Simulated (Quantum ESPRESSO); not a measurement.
# Energy and gap at +3 % biaxial strain: 1T-SbSBr, 1 layer

**Set-up.** Quantum ESPRESSO 7.5 driven by ASE, PBE, GBRV ultrasoft, ESM (bc1); atomic heights clamped; cell area 13.793 Å² at zero strain.

```
strain (%)  energy (meV a cell)  gap on the mesh (eV)
        −3                65.69                 1.448
      −1.5                16.45                 1.432
         0                 0.00                 1.406
      +1.5                12.91                 1.377
```

To predict: What are energy and gap at +3 %, and how stiff is the sheet?

By hand: About zero, E'' = (16.45 + 12.91 − 2 × 0.00)/1.5² = 13.05 meV per %² and E' = (12.91 − 16.45)/3 = −1.18 meV per %. With E = A K ε², where K = (C11 + C22)/2 + C12 (C11 + C12 for a hexagonal sheet), K = 13.05 × 10/(2 × 13.793) × 16.02 = 76 N/m. The parabola gives E(+3 %) = 0.00 + 3 × (−1.18) + 4.5 × 13.05 = 55.2 meV. Continuing the last slope, the gap is 2 × 1.377 − 1.406 = 1.348 eV.

What the calculation gave: E = 52.1 meV and the gap 1.346 eV. The parabola misses by +3.1 meV, too high, since bonds soften under tension. The gap's line misses by +0.002 eV.

Caveats: Clamped heights stiffen sheets with several planes. Semilocal gap, no spin-orbit coupling.

Run time: 2.7 min on 2 MPI ranks of AMD EPYC 9R45 (Zen 5), shared host (Quantum ESPRESSO, whole script of 5 runs, PBE, SbSBr, k-mesh 12×12×1, cutoff 40 Ry).

[Logs are printed without paths, hosts, clocks, repeated set-up lines and the standing remarks that a program may print on its own settings, such as how far it seeks lower states.]
